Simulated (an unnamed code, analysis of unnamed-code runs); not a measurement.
# Li2O (Fm-3m): the host for defect calculations

Aim: the runs on the perfect crystal Li2O (Fm-3m) that a defect calculation needs first.

Program: the unnamed code. Level of theory: plane-wave PAW DFT, PBE; single point of the host's primitive cell on a dense mesh, in the first sound run; inputs show where later runs differ. Results are calculated unless marked as measured.

**1. The starting structure**

It takes space group Fm-3m (No. 225, cubic). The conventional cell has a = 4.626 Å, b = 4.626 Å, c = 4.626 Å, α = 90.00°, β = 90.00°, γ = 90.00°. Nearest to Li lie 4 O at 2.00 Å. Nearest to O lie 8 Li at 2.00 Å. Farther neighbours and most contacts between anions are not listed.

**2. Primitive cell on a dense mesh**

A dense mesh gives the host's converged energy, against which the supercell's sampling is tested.

Input file dense/input.yaml:

```yaml
crystal:
  lattice:
    - [0.0, 2.3128671702, 2.3128671702]
    - [2.3128671702, 0.0, 2.3128671702]
    - [2.3128671702, 2.3128671702, 0.0]
  atoms:
    - { symbol: Li, position: [0.75, 0.75, 0.75] }
    - { symbol: Li, position: [0.25, 0.25, 0.25] }
    - { symbol: O, position: [0.0, 0.0, 0.0] }
basis:
  ecutwfc: 420
  xc_grid: 2
hamiltonian:
  xc: pbe
kpoints:
  mp_grid: { grid: [10, 10, 10] }
scf:
  occupations: { method: fermi_dirac, width: 0.01 }
  max_iter: 80
```

Command:

```bash
$ dft run input.yaml --threads 4 --pin off --max-ram 18841MiB --backend cpu --events-out ev --progress --plain --runs-dir out
```

Numbers of over 12 decimals in the logs are rounded to 6 here.

Output:

```text
Engine: dft, aarch64-unknown-linux-gnu
Pseudopotentials: kind: paw
Pseudopotential: Li, paw, valence charge 3, recommended cutoff 420 eV (normal), Li.paw
Pseudopotential: O, paw, valence charge 6, recommended cutoff 420 eV (normal), O.paw
Functional definition: PBE
  parameter kappa = 0.804
  parameter beta = 0.066725
  exchange = pbe_x(kappa = kappa, mu = beta*pi^2/3)
  correlation = pbe_c(beta = beta)
Crystal: 3 atoms, lattice volume = 24.745 Å³
Basis set: ecut = 420 eV, 531 PW (Γ), exchange–correlation on 48×48×48 points (8 copies of the dense FFT grid, shifted against one another)
Bands: 10, of which v1, the nominal top of the filled ones, is band 6 counted from 1 (5 counted from 0)
Symmetry: 48 space group operations
Space group: Fm-3m (ITA 225), of the structure as read, at distance tolerance 2.9e-5 Å
k-points: 47 of 1000
Non-local potential: Li, projectors of the file, l = 0: 3, l = 1: 2, l = 2: 1
Non-local potential: O, projectors of the file, l = 0: 2, l = 1: 2, l = 2: 1
PAW form: soft (Blöchl's): semilocal exchange-correlation on the pseudo side does not see the compensation charge
PAW one-centre angular grid: Li, 110 points (default); XC on 64 Gauss nodes
PAW one-centre angular grid: O, 110 points (default); XC on 64 Gauss nodes
Initial density: superposition of atomic densities (neutral atoms: chi_scale 0, normalization atom), corrected by the library's trained network
Initial wavefunctions: pseudopotential atomic-orbital guess
Functional: x = pbe(κ = 0.804, μ = 0.219515), c = pbe(β = 0.066725)
SCF iter   1: F=—  HF=-979.862737 eV  |F-HF|=—  |Δ(HF+E_count)|=         —  Δρ=4.93e-4  dr2=1.02e-5  ethr=1.77e-3  ⟨swp⟩=5.8  Hψ=2697  notcnv=0
preconditioner: auto → none  [insulator: Δε(μ)=4.980 eV  Ē_g=15.880 eV  σ=0.010 eV  W_gap=1.00  n_scr=8 (ndim 8)  ℏωp=21.1 eV  f_vac=0.000  D(μ)=0.00/eV (n_scr^D=0)  ε∞_Penn≈2.8]
SCF iter   2: F=—  HF=-979.862727 eV  |F-HF|=—  |Δ(HF+E_count)|=   9.78e-6  Δρ=5.75e-4  dr2=6.37e-5  ethr=8.51e-8  ⟨swp⟩=2.2  Hψ=1307  notcnv=0
SCF iter   3: F=—  HF=-979.862733 eV  |F-HF|=—  |Δ(HF+E_count)|=   6.36e-6  Δρ=2.51e-4  dr2=1.21e-5  ethr=8.51e-8  ⟨swp⟩=2.0  Hψ=658  notcnv=0
SCF iter   4: F=—  HF=-979.862740 eV  |F-HF|=—  |Δ(HF+E_count)|=   7.07e-6  Δρ=4.10e-5  dr2=1.82e-7  ethr=8.51e-8  ⟨swp⟩=2.0  Hψ=658  notcnv=0
iter 5 did not close the SCF: its close was put off for the readings that it lacked (scf_convergence_deferred on its scf_iter line)
SCF iter   5: F=-979.862740 eV  HF=-979.862740 eV  |F-HF|=1.06e-8  |Δ(HF+E_count)|=   2.79e-8  Δρ=9.04e-6  dr2=1.44e-8  ethr=1.51e-9  ⟨swp⟩=2.2  Hψ=601  notcnv=0
SCF iter   6: F=-979.862740 eV  HF=-979.862740 eV  |F-HF|=1.14e-9  |Δ(HF+E_count)|=   2.35e-9  Δρ=2.72e-6  dr2=1.46e-9  ethr=1.20e-10  ⟨swp⟩=1.0  Hψ=1179  notcnv=0
SCF 1 converged in 6 iterations: F = -979.862740 eV  dr2 = 1.46e-9
  greatest PAW one-centre occupation: 1.000 electrons in one spin orbital (limit 2), on the Li atom at site 1 (counted from 0), in its partial waves of l = 0
SCF converged after 6 iterations
Free energy (F): -979.862740 eV
Harris-Foulkes:  -979.862740 eV  (|F-HF|=1.14e-9)
Internal energy: -979.862740 eV  (E = F + TS)
E sigma→0 (E₀):  -979.862740 eV
Fermi energy:    5.395218 eV
--- Per-component energies (eV) ---
  E_band       = -174.047882
  E_kinetic    = 222.565190
  E_local      = -569.037826  (includes V_loc(G=0)·N_el)
  E_nonlocal   = -18.099375
  E_hartree    = 188.208915
  E_xc         = -97.536915
  E_vxc        = -124.821906  (∫ρ·V_xc dr)
  E_paw        = -200.210020  (= ΣΔE_a)
  E_vpaw       = -61.073644  (= ΣTr[D̂ρ^β])
  E_aug_tail   = 0.002613  (compensation charges beyond the density's cutoff)
  E_ewald      = -505.755323
  E_smearing   = -0.000000  (= −TS)
  E_closure    = 0.000000  (closes the sum)
  Σ components = -979.862740   (vs F -979.862740, Δ=0.00e0)
```

Run time: 0.74 s. Hardware: 4 threads of Arm Neoverse V2, shared host; peak memory 0.25 GiB.

The column dr2 measures how far the density is from self-consistency, as an energy; F and HF (Harris–Foulkes) agree once it is small.

**3. Self-consistent run**

This step: plane-wave PAW DFT, PBE; single point of the defect-free supercell, a test of its k-points (unnamed code).

System of this step: Li2O (Fm-3m). The cell holds 192 atoms: 128 Li and 64 O. Cell: a = 13.084 Å, b = 13.084 Å, c = 13.084 Å, α = 60.0°, β = 60.0°, γ = 60.0°.

Input file pristine.sampling/input.yaml:

```yaml
crystal:
  lattice:
    - [0.0, 9.2514686808, 9.2514686808]
    - [9.2514686808, 0.0, 9.2514686808]
    - [9.2514686808, 9.2514686808, 0.0]
  atoms:
    - { symbol: Li, position: [0.1875, 0.1875, 0.1875] }
    - { symbol: Li, position: [0.0625, 0.0625, 0.0625] }
    - { symbol: O, position: [0.0, 0.0, 0.0] }
    - { symbol: Li, position: [0.1875, 0.1875, 0.4375] }
    - { symbol: Li, position: [0.0625, 0.0625, 0.3125] }
    - { symbol: O, position: [0.0, 0.0, 0.25] }
    - { symbol: Li, position: [0.1875, 0.1875, 0.6875] }
    - { symbol: Li, position: [0.0625, 0.0625, 0.5625] }
    - { symbol: O, position: [0.0, 0.0, 0.5] }
    - { symbol: Li, position: [0.1875, 0.1875, 0.9375] }
    - { symbol: Li, position: [0.0625, 0.0625, 0.8125] }
    - { symbol: O, position: [0.0, 0.0, 0.75] }
    - { symbol: Li, position: [0.1875, 0.4375, 0.1875] }
    - { symbol: Li, position: [0.0625, 0.3125, 0.0625] }
    - { symbol: O, position: [0.0, 0.25, 0.0] }
    - { symbol: Li, position: [0.1875, 0.4375, 0.4375] }
    - { symbol: Li, position: [0.0625, 0.3125, 0.3125] }
    - { symbol: O, position: [0.0, 0.25, 0.25] }
    - { symbol: Li, position: [0.1875, 0.4375, 0.6875] }
    - { symbol: Li, position: [0.0625, 0.3125, 0.5625] }
    - { symbol: O, position: [0.0, 0.25, 0.5] }
    - { symbol: Li, position: [0.1875, 0.4375, 0.9375] }
    - { symbol: Li, position: [0.0625, 0.3125, 0.8125] }
    - { symbol: O, position: [0.0, 0.25, 0.75] }
    - { symbol: Li, position: [0.1875, 0.6875, 0.1875] }
    - { symbol: Li, position: [0.0625, 0.5625, 0.0625] }
    - { symbol: O, position: [0.0, 0.5, 0.0] }
    - { symbol: Li, position: [0.1875, 0.6875, 0.4375] }
    - { symbol: Li, position: [0.0625, 0.5625, 0.3125] }
    - { symbol: O, position: [0.0, 0.5, 0.25] }
[... 156 atom lines left out ...]
    - { symbol: Li, position: [0.9375, 0.9375, 0.6875] }
    - { symbol: Li, position: [0.8125, 0.8125, 0.5625] }
    - { symbol: O, position: [0.75, 0.75, 0.5] }
    - { symbol: Li, position: [0.9375, 0.9375, 0.9375] }
    - { symbol: Li, position: [0.8125, 0.8125, 0.8125] }
    - { symbol: O, position: [0.75, 0.75, 0.75] }
basis:
  ecutwfc: 420
  xc_grid: 2
hamiltonian:
  xc: pbe
kpoints:
  mp_grid: { grid: [1, 1, 1] }
scf:
  occupations: { method: fermi_dirac, width: 0.01 }
  max_iter: 80
```

Output:

```text
[...]
Crystal: 192 atoms, lattice volume = 1583.660 Å³
Basis set: ecut = 420 eV, 30923 PW (Γ), exchange–correlation on 180×180×180 points (8 copies of the dense FFT grid, shifted against one another)
Bands: 576, of which v1, the nominal top of the filled ones, is band 384 counted from 1 (383 counted from 0)
Symmetry: 3072 space group operations
[...]
k-points: 1
[...]
SCF iter   1: F=—  HF=-62711.052921 eV  |F-HF|=—  |Δ(HF+E_count)|=         —  Δρ=5.31e-4  dr2=1.22e-3  ethr=1.77e-3  ⟨swp⟩=5.0  Hψ=2234  notcnv=0  defer=41
[...]
SCF iter   3: F=—  HF=-62711.041589 eV  |F-HF|=—  |Δ(HF+E_count)|=   3.75e-3  Δρ=4.38e-5  dr2=2.81e-5  ethr=3.69e-8  ⟨swp⟩=2.0  Hψ=648  notcnv=0  defer=57
automatic band count: iteration 3 solves 445 bands in place of 576: the levels show a gap, and the empty bands left out lie too high to hold charge; the band table lists the bands solved (type scf.n_extra_bands for more)
SCF iter   4: F=—  HF=-62711.041603 eV  |F-HF|=—  |Δ(HF+E_count)|=   1.30e-5  Δρ=1.37e-5  dr2=2.87e-6  ethr=3.65e-9  ⟨swp⟩=2.0  Hψ=561  notcnv=0  defer=57
[...]
SCF iter   6: F=-62711.041603 eV  HF=-62711.041603 eV  |F-HF|=3.71e-10  |Δ(HF+E_count)|=   6.89e-9  Δρ=7.78e-7  dr2=4.61e-9  ethr=2.69e-12  ⟨swp⟩=1.0  Hψ=1146  notcnv=0
SCF 1 converged in 6 iterations: F = -62711.041603 eV  dr2 = 4.61e-9
[...]
SCF converged after 6 iterations
Free energy (F): -62711.041603 eV
[...]
Internal energy: -62711.041603 eV  (E = F + TS)
E sigma→0 (E₀):  -62711.041603 eV
Fermi energy:    5.397820 eV
[...]
```

The job ended after 17 s (4 threads; peak memory 2.4 GiB).

Numbers from this step:

```
energy over dense mesh : 9.05e-4 eV/atom
```

**4. Defect free supercell relaxed from its symmetric sites**

This cell, the one that will hold the defects, is built from the relaxed host. Symmetry fixes every atom, so this run gives the energy of the symmetric cell at the supercell's k-points, the reference for the test of stability.

This step: plane-wave PAW DFT, PBE; relaxation of the defect-free supercell from its symmetric sites (unnamed code).

pristine.symmetric/input.yaml, as its differences from pristine.sampling/input.yaml of step 3:

```diff
@@ -53 +53,12 @@
   max_iter: 80
+output:
+  forces: true
+relax:
+  f_tol: 0.01
+  max_steps: 60
+  escape_saddle: false
+checkpoint:
+  write: "../pristine.symmetric.run"
+  compress: false
+  write_wavefunctions: false
+  write_every: 100000
```

Output:

```text
[... repeated set-up lines and file paths are left out, and long positions are rounded to six places ...]
[...]
Crystal: 192 atoms, lattice volume = 1583.660 Å³
Basis set: ecut = 420 eV, 30923 PW (Γ), exchange–correlation on 180×180×180 points (8 copies of the dense FFT grid, shifted against one another)
Bands: 576, of which v1, the nominal top of the filled ones, is band 384 counted from 1 (383 counted from 0)
Symmetry: 3072 space group operations
[...]
k-points: 1
[...]
SCF iter   1: F=—  HF=-62711.052921 eV  |F-HF|=—  |Δ(HF+E_count)|=         —  Δρ=5.31e-4  dr2=1.22e-3  ethr=1.77e-3  ⟨swp⟩=5.0  Hψ=2234  notcnv=0  defer=41
[...]
SCF iter   6: F=-62711.041603 eV  HF=-62711.041603 eV  |F-HF|=6.11e-10  |Δ(HF+E_count)|=   4.38e-9  Δρ=7.82e-7  dr2=4.64e-9  ethr=2.56e-12  ⟨swp⟩=1.0  Hψ=1277  notcnv=0
SCF 1 converged in 6 iterations: F = -62711.041603 eV  dr2 = 4.64e-9
[...]
relax step   1: F+E_penalty+E_count = -62711.04160341 eV  Δ(F+E_penalty+E_count) = +0.000e0 eV  max|allowed force component| = 1.860e-24 eV/Å  Δτ_max = 0.0000 Å  (6 SCF iters, accepted)
SCF converged after 6 iterations
Free energy (F): -62711.041603 eV
[...]
Internal energy: -62711.041603 eV  (E = F + TS)
E sigma→0 (E₀):  -62711.041603 eV
Fermi energy:    5.397820 eV
[...]
--- Relaxed structure (1 steps of the walk, 1 accepted, 0 SCFs on fresh bases) ---
  F+E_penalty+E_count = -62711.04160341 eV   max|allowed force component| = 1.860e-24 eV/Å
  atoms:
    - { symbol: Li, position: [0.1875, 0.1875, 0.1875] }
    - { symbol: Li, position: [0.0625, 0.0625, 0.0625] }
    - { symbol: O, position: [0.0, 0.0, 0.0] }
    - { symbol: Li, position: [0.1875, 0.1875, 0.437500] }
    - { symbol: Li, position: [0.0625, 0.0625, 0.312500] }
    - { symbol: O, position: [0.0, 0.0, 0.25] }
    - { symbol: Li, position: [0.1875, 0.1875, 0.6875] }
    - { symbol: Li, position: [0.0625, 0.0625, 0.5625] }
    - { symbol: O, position: [0.0, 0.0, 0.5] }
    - { symbol: Li, position: [0.1875, 0.1875, 0.9375] }
    - { symbol: Li, position: [0.0625, 0.0625, 0.8125] }
    - { symbol: O, position: [0.0, 0.0, 0.75] }
    - { symbol: Li, position: [0.1875, 0.437500, 0.1875] }
    - { symbol: Li, position: [0.0625, 0.312500, 0.062500] }
    - { symbol: O, position: [0.0, 0.25, 0.0] }
    - { symbol: Li, position: [0.187500, 0.4375, 0.437500] }
    - { symbol: Li, position: [0.062500, 0.3125, 0.3125] }
    - { symbol: O, position: [0.0, 0.25, 0.25] }
    - { symbol: Li, position: [0.187500, 0.437500, 0.6875] }
    - { symbol: Li, position: [0.062500, 0.3125, 0.5625] }
    - { symbol: O, position: [0.0, 0.25, 0.5] }
    - { symbol: Li, position: [0.187500, 0.437500, 0.9375] }
    - { symbol: Li, position: [0.062500, 0.3125, 0.8125] }
    - { symbol: O, position: [0.0, 0.25, 0.75] }
    - { symbol: Li, position: [0.1875, 0.6875, 0.1875] }
    - { symbol: Li, position: [0.0625, 0.5625, 0.0625] }
    - { symbol: O, position: [0.0, 0.5, 0.0] }
    - { symbol: Li, position: [0.187500, 0.6875, 0.4375] }
    - { symbol: Li, position: [0.062500, 0.5625, 0.3125] }
    - { symbol: O, position: [0.0, 0.5, 0.25] }
    - { symbol: Li, position: [0.1875, 0.6875, 0.6875] }
    - { symbol: Li, position: [0.0625, 0.5625, 0.5625] }
    - { symbol: O, position: [0.0, 0.5, 0.5] }
    - { symbol: Li, position: [0.1875, 0.6875, 0.9375] }
    - { symbol: Li, position: [0.0625, 0.5625, 0.8125] }
    - { symbol: O, position: [1.1102230246251565e-16, 0.500000, 0.750000] }
    - { symbol: Li, position: [0.1875, 0.9375, 0.1875] }
    - { symbol: Li, position: [0.0625, 0.8125, 0.0625] }
    - { symbol: O, position: [0.0, 0.75, 0.0] }
    - { symbol: Li, position: [0.187500, 0.9375, 0.4375] }
    - { symbol: Li, position: [0.0625, 0.8125, 0.3125] }
    - { symbol: O, position: [0.0, 0.75, 0.25] }
    - { symbol: Li, position: [0.1875, 0.9375, 0.6875] }
    - { symbol: Li, position: [0.0625, 0.8125, 0.5625] }
    - { symbol: O, position: [1.1102230246251565e-16, 0.750000, 0.500000] }
    - { symbol: Li, position: [0.1875, 0.9375, 0.9375] }
    - { symbol: Li, position: [0.0625, 0.8125, 0.8125] }
    - { symbol: O, position: [0.0, 0.75, 0.75] }
    - { symbol: Li, position: [0.437500, 0.1875, 0.1875] }
    - { symbol: Li, position: [0.312500, 0.0625, 0.062500] }
    - { symbol: O, position: [0.25, 0.0, 0.0] }
    - { symbol: Li, position: [0.4375, 0.187500, 0.437500] }
    - { symbol: Li, position: [0.3125, 0.062500, 0.3125] }
    - { symbol: O, position: [0.25, 0.0, 0.25] }
    - { symbol: Li, position: [0.437500, 0.187500, 0.6875] }
    - { symbol: Li, position: [0.3125, 0.062500, 0.5625] }
    - { symbol: O, position: [0.25, 0.0, 0.5] }
    - { symbol: Li, position: [0.437500, 0.187500, 0.9375] }
    - { symbol: Li, position: [0.3125, 0.062500, 0.8125] }
    - { symbol: O, position: [0.25, 0.0, 0.75] }
[...]
- { symbol: O, position: [0.25, 0.25, 0.0] }
[...]
- { symbol: O, position: [0.25, 0.25, 0.25] }
[...]
- { symbol: O, position: [0.25, 0.25, 0.5] }
[...]
- { symbol: O, position: [0.25, 0.25, 0.75] }
[...]
- { symbol: O, position: [0.25, 0.5, 0.0] }
[...]
- { symbol: O, position: [0.25, 0.5, 0.25] }
[...]
- { symbol: O, position: [0.25, 0.5, 0.5] }
[...]
- { symbol: O, position: [0.250000, 0.500000, 0.75] }
[...]
- { symbol: O, position: [0.25, 0.75, 0.0] }
[...]
- { symbol: O, position: [0.25, 0.75, 0.25] }
[...]
- { symbol: O, position: [0.250000, 0.750000, 0.500000] }
[...]
- { symbol: O, position: [0.25, 0.75, 0.75] }
[...]
- { symbol: O, position: [0.5, 0.0, 0.0] }
[...]
- { symbol: O, position: [0.5, 0.0, 0.25] }
[...]
- { symbol: O, position: [0.5, 0.0, 0.5] }
[...]
- { symbol: O, position: [0.500000, 1.1102230246251565e-16, 0.750000] }
[...]
- { symbol: O, position: [0.5, 0.25, 0.0] }
[...]
- { symbol: O, position: [0.5, 0.25, 0.25] }
[...]
- { symbol: O, position: [0.5, 0.25, 0.5] }
[...]
- { symbol: O, position: [0.500000, 0.250000, 0.75] }
[...]
- { symbol: O, position: [0.75, 0.25, 0.0] }
[...]
- { symbol: O, position: [0.75, 0.25, 0.25] }
[...]
- { symbol: O, position: [0.750000, 0.250000, 0.500000] }
[...]
- { symbol: O, position: [0.75, 0.25, 0.75] }
[...]
- { symbol: O, position: [0.750000, 0.500000, 1.1102230246251565e-16] }
[...]
- { symbol: O, position: [0.750000, 0.500000, 0.250000] }
    - { symbol: Li, position: [0.9375, 0.6875, 0.6875] }
    - { symbol: Li, position: [0.8125, 0.5625, 0.5625] }
    - { symbol: O, position: [0.750000, 0.5, 0.500000] }
    - { symbol: Li, position: [0.9375, 0.6875, 0.9375] }
    - { symbol: Li, position: [0.8125, 0.5625, 0.8125] }
    - { symbol: O, position: [0.75, 0.500000, 0.750000] }
    - { symbol: Li, position: [0.9375, 0.9375, 0.1875] }
    - { symbol: Li, position: [0.8125, 0.8125, 0.0625] }
    - { symbol: O, position: [0.75, 0.75, 0.0] }
    - { symbol: Li, position: [0.9375, 0.9375, 0.4375] }
    - { symbol: Li, position: [0.8125, 0.8125, 0.3125] }
    - { symbol: O, position: [0.75, 0.75, 0.25] }
    - { symbol: Li, position: [0.9375, 0.9375, 0.6875] }
    - { symbol: Li, position: [0.8125, 0.8125, 0.5625] }
    - { symbol: O, position: [0.75, 0.75, 0.500000] }
    - { symbol: Li, position: [0.9375, 0.9375, 0.9375] }
    - { symbol: Li, position: [0.8125, 0.8125, 0.8125] }
    - { symbol: O, position: [0.75, 0.75, 0.75] }
```

Elapsed: 19 s, on 4 threads; peak memory 2.5 GiB; 73 s of CPU time.

The forces vanish from the start, and no atom moves.

(Continued in part 2 of 2.)

[Logs are printed without paths, hosts, clocks, repeated set-up lines and the standing remarks that a program may print on its own settings, such as how far it seeks lower states.]

[Hosts, paths, dates, database ids (printed as entryN), source tags and the programs' standing remarks are cut or masked in the printed files.]

[Runs of the host that timed out are not shown.]

[For some hosts the program warned that the k-mesh of the response run may be too coarse for force constants and the static dielectric constant; such warnings are not always shown.]
